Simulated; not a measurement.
# LiF (model cell, started as zinc blende): phonons and vibrational spectra

Wanted: phonon frequencies of LiF (model cell, started as zinc blende) and what follows from them.

Main program and level: unnamed code; DFT PBEsol, scalar-relativistic, plane waves, PAW; PAW set soft_1.

This is a report of a sequence of runs, with most program output left out.

The structure was built from a prototype and need not be the compound's stable phase.

### Step 1. The starting structure

Symmetry: F-43m, No. 216, cubic system. Conventional cell: a = 4.537 Å, b = 4.537 Å, c = 4.537 Å, α = 90.00°, β = 90.00°, γ = 90.00°. Nearest to Li lie 4 F at 1.96 Å. Nearest to F lie 4 Li at 1.96 Å. Farther neighbours and most contacts between anions are not listed.

### Step 2. Relaxation

Harmonic phonons are second derivatives at a point where the forces vanish, and they are wanted at zero stress, so atoms and cell are relaxed first.

The input, input.yaml:

```yaml
crystal:
  lattice:
    - [0.0, 2.26852, 2.26852]
    - [2.26852, 0.0, 2.26852]
    - [2.26852, 2.26852, 0.0]
  atoms:
    - { symbol: Li, position: [0.0, 0.0, 0.0] }
    - { symbol: F, position: [0.25, 0.25, 0.25] }
kpoints:
  mp_grid: { grid: [8, 8, 8] }
hamiltonian:
  xc: pbesol
  pseudopotentials: { kind: paw, paw: { folder: soft_1 }, xc_functional: pbe }
scf:
  occupations: { method: gaussian, width: 0.02 }
output:
  forces: true
  stress: true
  eigenvalues: true
relax:
  adjacent_minimum: "off"
  f_tol: 0.005
  max_steps: 80
  cell: { stress_tol: 0.05 }
```

The run is started by

```bash
> dft run input.yaml --threads 4 --pin off --max-ram 10240MiB --backend cpu --events-out ev --progress --plain --runs-dir out
```

Wall time 2.8 s (4 threads of Arm Neoverse V1, shared host); peak memory 0.25 GiB.

Relaxation path:

```tsv
step	energy less that of the first step (eV)	largest force component (eV/Å)	pressure (GPa)	volume (Å³)
1	0.0000	0.0000	-6.08	23.35
2	-0.0383	0.0000	-4.45	22.26
3	-0.0740	0.0000	1.14	19.74
4	-0.0743	0.0000	-0.16	20.21
5	-0.0745	0.0000	0.00	20.15
6*	-0.0719	0.0000	-0.36	20.15
7	-0.0724	0.0000	0.02	20.02
8*	-0.0721	0.0000	0.00	20.02
```

Relaxation steps marked * repeat the geometry before them on a plane-wave basis chosen anew for their cell, so energy and pressure can jump there.

The run keeps the 24 symmetry operations that it works with, so distortions that break them were not tested.

```tsv
conventional cell, symmetrised	before	after	change
a (Å)	4.537	4.310	-5.0 %
b (Å)	4.537	4.310	-5.0 %
c (Å)	4.537	4.310	-5.0 %
volume (Å³/atom)	11.67	10.01	-14.3 %
```

The relaxed structure:

```xyz
2
Lattice="0.0000 2.1550 2.1550 2.1550 0.0000 2.1550 2.1550 2.1550 0.0000" Properties=species:S:1:pos:R:3 pbc="T T T"
Li    0.0000    0.0000    0.0000
F     1.0775    1.0775    1.0775
```

This step gave:

| Quantity | Value |
| --- | --- |
| pressure | -9.79e-4 GPa |
| gap on the k-mesh | 7.678 eV |
| volume per atom | 10.01 Å³ |
| direct gap on mesh | 7.678 eV |

In this step the volume went from 11.67 to 10.01 Å³/atom.

### Step 3. Relaxation

The relaxation is repeated from its end on the same settings, as a check that it has come to rest.

Edit input.yaml of step 2 so:

```diff
@@ -2,5 +2,5 @@
   lattice:
-    - [0.0, 2.26852, 2.26852]
-    - [2.26852, 0.0, 2.26852]
-    - [2.26852, 2.26852, 0.0]
+    - [0.0, 2.1550171498, 2.1550171498]
+    - [2.1550171498, 0.0, 2.1550171498]
+    - [2.1550171498, 2.1550171498, 0.0]
   atoms:
```

The job ended after 0.76 s (4 threads; peak memory 0.27 GiB).

Little changed from the start: no atom moved by 0.005 Å and no cell edge by 0.1 %.

Numbers from this step:

| Item | Value |
| --- | --- |
| pressure | -9.42e-4 GPa |

In this step the volume went from 10.01 to 10.01 Å³/atom.

### Step 4. Tight relaxation

Phonons need a cell at rest on their own settings, so the relaxation is repeated with tight tolerances on forces and stress, using the mesh and the filling of the phonon run that follows.

Edit input.yaml of step 3 so:

```diff
@@ -14,3 +14,3 @@
 scf:
-  occupations: { method: gaussian, width: 0.02 }
+  occupations: { method: fixed }
 output:
@@ -21,4 +21,4 @@
   adjacent_minimum: "off"
-  f_tol: 0.005
-  max_steps: 80
-  cell: { stress_tol: 0.05 }
+  f_tol: 0.001
+  max_steps: 60
+  cell: { stress_tol: 0.01 }
```

Wall time 0.74 s (4 threads); peak memory 0.27 GiB; 2.2 s of CPU time.

Little changed from the start: no atom moved by 0.005 Å and no cell edge by 0.1 %.

Numbers from this step:

```yaml
pressure: -9.59e-4 GPa
```

The forces vanish by symmetry and the pressure is -0.001 GPa, within the tolerances set. The cell now holds 10.01 Å³/atom.

### Step 5. Linear response at the zone centre

The zone centre comes first: it holds the modes that light can see, as far as symmetry allows. The response to a homogeneous field gives the Born charges and the dielectric tensor, and its change with displacement the Raman tensors.

Edit input.yaml of step 4 so:

```diff
@@ -16,9 +16,7 @@
 output:
-  forces: true
-  stress: true
   eigenvalues: true
-relax:
-  adjacent_minimum: "off"
-  f_tol: 0.001
-  max_steps: 60
-  cell: { stress_tol: 0.01 }
+phonons:
+  method: dfpt
+  dielectric: true
+  rigid_motions: translations
+  raman: true
```

Elapsed: 17 s, on 4 threads; peak memory 0.49 GiB; 66 s of CPU time.

This step gave:

| Item | Value |
| --- | --- |
| sum-rule residual before enforcement | 1.41e-5 eV/Å² |
| miss of the charge sum rule | 8.36e-7 e |
| point group | -43m |
| highest optical mode at the zone centre (no LO-TO term) | 432.3 cm⁻¹ |
| lowest optical zone-centre mode | 432.3 cm⁻¹ |
| mean high-frequency dielectric constant | 1.904 |
| largest Born charge (third of the trace) | 0.9838 e |
| mean static dielectric constant | 4.409 |
| top of the zone-centre spectrum with the field | 657.8 cm⁻¹ |

Without the LO-TO term. Patterns of degenerate modes are one choice out of their space. Modes at Γ, with each element's share of the kinetic energy:

```tsv
mode	frequency (cm⁻¹)	symmetry	Li %	F %
1	0.0	acoustic	27	73
2	0.0	acoustic	27	73
3	0.0	acoustic	27	73
4	432.3	T2	73	27
5	432.3	T2	73	27
6	432.3	T2	73	27
```

Displacements in mode 6 (432.3 cm⁻¹), the largest set to 1:
```
Li1  0.00  1.00  0.00
F2   0.00 -0.37  0.00
```

Optical modes at the zone centre, without and with the macroscopic field of the longitudinal modes; each column is sorted by frequency, so a row need not hold one and the same mode. Modes with and without the field, by row:

```tsv
rank among optical modes	no field (cm⁻¹)	q along (1, 0, 0) (cm⁻¹)
1	432.3	432.3
2	432.3	432.3
3	432.3	657.8
```

Born charge (rows field, columns displacement) (e), principal values of the symmetric part by kind of site:

```tsv
atom	atoms with these values	low	middle	high	mean
Li1	1	0.9838	0.9838	0.9838	0.9838
F2	1	-0.9838	-0.9838	-0.9838	-0.9838
```

In full for Li1:

```
0.9838 0.0000 0.0000
0.0000 0.9838 0.0000
0.0000 0.0000 0.9838
```

High-frequency dielectric tensor:

```
1.90 0.00 0.00
0.00 1.90 0.00
0.00 0.00 1.90
```

Static dielectric tensor (ions relaxed, fixed cell):

```
4.41 0.00 0.00
0.00 4.41 0.00
0.00 0.00 4.41
```

Transverse modes. Infrared lines, with heights relative to the strongest:

```tsv
position (cm⁻¹)	label	relative intensity
432	T2	100
```

Activity x (w_L - w)^4 (n + 1)/w, 532 nm, 300 K; modes without the macroscopic field alone. Lines of the Raman spectrum (strongest = 100):

```tsv
position (cm⁻¹)	label	relative intensity
432	T2	100
```

Static second-order susceptibility (pm/V), twice the coefficient d of second-harmonic generation. Second order susceptibility, by row:

```tsv
field along	xx	yy	zz	yz	xz	xy
x	0	0	0	-0.75	0	0
y	0	0	0	0	-0.75	0
z	0	0	0	0	0	-0.75
```

Before it was imposed, the acoustic sum rule was missed by 1.4e-5 eV/Å² and the charge sum rule by 8.4e-7 e. Small misses are needed for a sound result but don't prove that mesh and cutoff are converged. The lowest optical mode is real, 432 cm⁻¹.

### Step 6. Phonons on a q mesh

Stability and thermal properties need the whole zone. Linear response on a 4×4×4 q mesh gives force constants as far as a supercell of that size would, and the tensors from the zone-centre run are typed in so that the long-range dipole term is interpolated apart.

input.yaml, the sections that differ from step 5:

```yaml
phonons:
  method: dfpt
  qmesh: [4, 4, 4]
  temperatures: { t_max: 1000, t_step: 50 }
  qpath:
    path:
      - [[0.0, 0.0, 0.0], [-0.5, -0.5, 0.0], [-0.375, -0.375, 0.25]]
      - [[-0.375, 0.0, 0.375], [0.0, 0.0, 0.0], [0.0, 0.0, 0.5], [-0.5, -0.25, 0.25], [-0.5, -0.5, 0.0]]
    npoints: 10
  non_analytic_term:
    high_frequency_dielectric_tensor: [[1.9043, 0.0, 0.0], [0.0, 1.9043, 0.0], [0.0, 0.0, 1.9043]]
    born_effective_charges:
      - { species: Li, tensor: [[0.9838, 0.0, 0.0], [0.0, 0.9838, 0.0], [0.0, 0.0, 0.9838]] }
      - { species: F, tensor: [[-0.9838, 0.0, 0.0], [0.0, -0.9838, 0.0], [0.0, 0.0, -0.9838]] }
    source: "zone-centre run at this cell"
# crystal, kpoints, hamiltonian, scf, output: as in step 5
```

Wall time 21 s (4 threads); peak memory 0.49 GiB.

This step gave:

```yaml
sum_rule_residual_before_enforcement: 1.42e-5 eV/Å²
lowest_frequency_on_the_path: 0 cm⁻¹
highest_frequency_on_the_path_or_at_a_solved_wavevector: 657.8 cm⁻¹
mean_frequency: 346.4 cm⁻¹
debye_temperature_second_moment: 703 K
logarithmic_mean_frequency: 305.9 cm⁻¹
lowest_mode_on_the_q_mesh_acoustic_modes_at_gamma_apart: 85.52 cm⁻¹
zero_point_energy_per_atom: 64.43 meV
heat_capacity_at_300_k: 19.50 J/(mol atoms K)
vibrational_entropy_at_300_k: 18.43 J/(mol atoms K)
edges_of_the_widest_gap_between_branches_on_path_and_mesh: 348.2, 432.3 cm⁻¹
```

Frequencies (cm⁻¹) solved at each irreducible wavevector; negative means imaginary. Frequencies by wavevector, by row:

```tsv
q in reciprocal lattice units	star	mode 1	mode 2	mode 3	mode 4	mode 5	mode 6
0 0 0	1	0	0	0	432.3	432.3	432.3
0 0 0.25	8	85.5	85.5	225.1	433.3	433.3	620.8
0 0 -0.5	4	121.2	121.2	348.2	434.2	434.2	563.6
0 0.25 0.25	6	142.3	142.3	208.1	438.1	438.1	617.7
0 0.25 -0.5	24	169.8	225	311.6	437.8	455.8	541.1
0 0.25 -0.25	12	126.5	232	278.8	433	460.6	553.9
0 -0.5 -0.5	3	206.4	206.4	334.2	441.4	441.4	553.4
0.25 -0.5 -0.25	6	244.3	259.6	299.9	442.8	480.5	485.7
```

Interpolated from a 4×4×4 q mesh, with the LO-TO term (at Γ the limit along the path; where Γ stands inside the path, tables give the limit on arrival). The phonon branches at the labelled points (cm⁻¹):

```tsv
point	branch 1	branch 2	branch 3	branch 4	branch 5	branch 6
Γ	0	0	0	432	432	658
halfway	142	142	208	438	438	618
X	206	206	334	441	441	553
halfway	200	233	328	441	447	542
U	182	279	311	438	464	514
jump to K	182	279	311	438	464	514
halfway	93	179	230	433	447	598
Γ	0	0	0	432	432	658
halfway	86	86	225	433	433	621
L	121	121	348	434	434	564
halfway	164	216	330	437	462	526
W	244	260	300	443	480	486
halfway	225	228	322	442	450	530
X	206	206	334	441	441	553
```

Tetrahedra on a 28×28×28 mesh, mean over bins of 10 cm-1. Interpolated from a 4×4×4 q mesh. Table of phonon density of states by wavenumber; read off at these points:

```tsv
wavenumber (cm⁻¹)	phonon density of states (1/cm⁻¹/cell)
5	1.0e-5
35	7.0e-4
65	0.00223
95	0.00488
125	0.0123
155	0.0137
195	0.0154
225	0.0111
255	0.0101
285	0.0064
305	0.0192
315	0.0175
345	0.00214
375	0
405	0
435	0.100
465	0.0163
505	0.00638
535	0.0095
545	0.0101
565	0.0087
595	0.00528
625	0.00344
655	7.4e-4
```

The partial phonon density of states has structure finer than the step of the table below, so its rows give means over 20 cm⁻¹, whole bins alone (the curve runs from -10 to 686 cm⁻¹). Peaks (cm⁻¹: height): F 191.4: 0.0124, 309.6: 0.0179, 436.5: 0.0205; Li 436.5: 0.0702, 545.9: 0.0105.

Phonopy on the run's constants, 21x21x21 mesh, Gaussian sigma 5.0 cm-1. Interpolated from a 4×4×4 q mesh. Partial phonon density of states against wavenumber; means over each step; values in 1/cm⁻¹/cell:

```tsv
wavenumber (cm⁻¹)	F	Li
0	2.2e-5	8.0e-6
20	1.9e-4	6.8e-5
40	7.3e-4	2.6e-4
60	0.00143	5.0e-4
80	0.00254	8.7e-4
100	0.00430	0.00142
120	0.00777	0.00245
140	0.0100	0.00300
160	0.0109	0.00303
180	0.0117	0.00298
200	0.0121	0.00279
220	0.00992	0.00203
240	0.00866	0.00156
260	0.00850	0.00137
280	0.00655	9.6e-4
300	0.0124	9.2e-4
320	0.0131	4.9e-4
340	0.00428	7.5e-5
360	1.7e-4	8.3e-7
380	0	0
400	0	0
420	0.00203	0.00653
440	0.0143	0.0510
460	0.00329	0.0177
480	5.6e-4	0.00511
500	8.9e-5	0.00439
520	2.2e-4	0.00799
540	4.3e-4	0.00933
560	6.9e-4	0.00846
580	8.4e-4	0.00565
600	8.8e-4	0.00412
620	7.9e-4	0.00296
640	5.7e-4	0.00179
660	1.2e-4	3.6e-4
```

Second derivatives of the energy by pair, one row for each kind of neighbour of each atom listed. Each entry sums the pair over the periodic images of the supercell that the q mesh stands for, and in a polar crystal it holds the long-range dipole part too. Force constants by pair, by row:

```tsv
atom	neighbour	distance (Å)	third of the trace (eV/Å²)	along the pair's line (eV/Å²)
Li1	itself	0	5.221	–
Li1	F	1.866	-1.211	-2.218
Li1	Li	3.048	-0.0443	-0.636
Li1	F	3.574	0.0085	0.3134
Li1	Li	4.31	-0.01	-0.1709
Li1	F	4.697	0.0404	0.2007
Li1	Li	5.279	-0.028	-0.1245
Li1	F	5.599	0.0134	0.0791
Li1	F	5.599	0.02	0.0858
F2	itself	0	5.612	–
F2	Li	1.866	-1.211	-2.218
F2	F	3.048	-0.084	-0.693
F2	Li	3.574	0.0085	0.3134
F2	F	4.31	-0.0088	-0.1587
F2	Li	4.697	0.0404	0.2007
F2	F	5.279	-0.022	-0.1146
F2	Li	5.599	0.02	0.0858
F2	Li	5.599	0.0134	0.0791
```

Harmonic thermodynamic functions per atom, from the density of states. Interpolated from a 4×4×4 q mesh. Thermodynamic functions, by row:

```tsv
T (K)	F_vib (meV/atom)	S (J/mol-atom/K)	C_V (J/mol-atom/K)
0	64.43	0	0
50	64.32	0.787	2.062
100	63.22	3.715	7.012
200	55.46	11.34	15.25
300	39.93	18.43	19.5
400	17.66	24.36	21.58
500	-10.22	29.31	22.69
600	-42.83	33.51	23.34
700	-79.48	37.13	23.74
800	-119.7	40.33	24.01
900	-162.9	43.16	24.2
1000	-209	45.72	24.34
```

Harmonic mean-square displacement, third of the trace. Interpolated from a 4×4×4 q mesh. Mean square displacements, by row:

```tsv
T (K)	Li1 U_eq (Å²)	F2 U_eq (Å²)
0	0.00688	0.00438
100	0.00838	0.00603
300	0.01533	0.01352
600	0.028	0.02602
```

Symmetry leaves 8 wavevectors to solve. The lowest mode among them, the acoustic zeros apart, lies at q = (0, 0, 0.25) and is real, 85.5 cm⁻¹.

### Step 7. Isotope substitution

An isotope changes the mass and not the force constants, so no new electronic calculation is needed; the shifts show which modes move this element.

The same force constants with the mass of Li changed from 6.940 to 6.015 u (phonopy, no LO-TO term). Both lists are sorted by frequency; levels can cross, so a row need not hold one and the same mode. Modes under 3 cm⁻¹ are left out. Isotope shifts, by row:

```tsv
q	rank	natural mass (cm⁻¹)	changed mass (cm⁻¹)
0 0 0	4	432.3	456
0 0 0	5	432.3	456
0 0 0	6	432.3	456
0 0 0.25	1	85.52	87.01
0 0 0.25	2	85.52	87.01
0 0 0.25	3	225.1	228.2
0 0 0.25	4	433.3	457.5
0 0 0.25	5	433.3	457.5
0 0 0.25	6	620.8	657.8
0 0 -0.5	1	121.2	123.1
0 0 -0.5	2	121.2	123.1
0 0 -0.5	3	348.2	348.3
0 0 -0.5	4	434.2	459
0 0 -0.5	5	434.2	459
0 0 -0.5	6	563.6	605.2
0 0.25 0.25	1	142.3	144.5
0 0.25 0.25	2	142.3	144.5
0 0.25 0.25	3	208.1	211.1
0 0.25 0.25	4	438.1	463.4
0 0.25 0.25	5	438.1	463.4
0 0.25 0.25	6	617.7	654.3
```

A mode of this element alone would shift by +7.41 %. The highest zone-centre frequency without the field goes from 432.3 to 456.0 cm⁻¹ (+5.5 %). The product of the frequency ratios over all optical modes at Γ is 1.174; the product rule, (m/m′)^(3k/2) (M′/M)^(3/2) with k = 1 such atoms and M the mass of the cell, gives 1.174.

### Step 8. Outcome

| Property | Result |
| --- | --- |
| space group after relaxation (within 0.01 Å) | F-43m |
| volume per atom | 10.0 Å³ |
| gap on the k-mesh | 7.68 eV |
| highest optical mode at the zone centre (no LO-TO term) | 432 cm⁻¹ |
| top of the zone-centre spectrum with the field | 658 cm⁻¹ |
| lowest optical zone-centre mode | 432 cm⁻¹ |
| mean high-frequency dielectric constant | 1.90 |
| mean static dielectric constant | 4.41 |
| largest Born charge (third of the trace) | 0.984 e |
| lowest mode on the q mesh (acoustic modes at Γ apart) | 85.5 cm⁻¹ |
| highest frequency on the path or at a solved wavevector | 658 cm⁻¹ |
| zero-point energy per atom | 64.4 meV |
| heat capacity at 300 K | 19.5 J/(mol atoms K) |
| vibrational entropy at 300 K | 18.4 J/(mol atoms K) |
| Debye temperature (second moment) | 703 K |
| imaginary modes on the 4×4×4 q mesh | none |

What this shows: The structure is a minimum as far as tested: no mode is imaginary at the 8 irreducible wavevectors of the 4×4×4 mesh, and the softest away from the acoustic zeros lies at 86 cm⁻¹. Without the field, the optical modes at Γ form one degenerate level at 432 cm⁻¹. The highest mode in this list at Γ, 432.3 cm⁻¹, is mostly motion of Li (73 % of the kinetic energy). With the macroscopic field of the longitudinal modes the top of the zone-centre spectrum lies at 658 cm⁻¹, against 432 cm⁻¹ without it. Lattice motion raises the mean dielectric constant from 1.904 to 4.409. The strongest infrared line is at 432 cm⁻¹. Averaged over orientations, the strongest Raman line at 532 nm and 300 K is at 432 cm⁻¹, among the modes without the field; their longitudinal partners can be Raman active too. On the path and the mesh, the widest gap between branches runs from 348 to 432 cm⁻¹. The program warns that the interpolation holds no quadrupole term, so branches close to Γ can be off in this crystal. The PAW files were made for PBE and serve the other functionals too. The starting cell was built on a prototype and not taken from a measurement, so the phase need not exist. These are harmonic frequencies at zero temperature: anharmonic shifts, linewidths and thermal expansion are left out.

[Logs are printed without paths, hosts, clocks, repeated set-up lines and the standing remarks that a program may print on its own settings, such as how far it seeks lower states.]

[Hosts, paths, dates, database ids (printed as entryN), source tags and the programs' standing remarks are cut or masked in the printed files.]
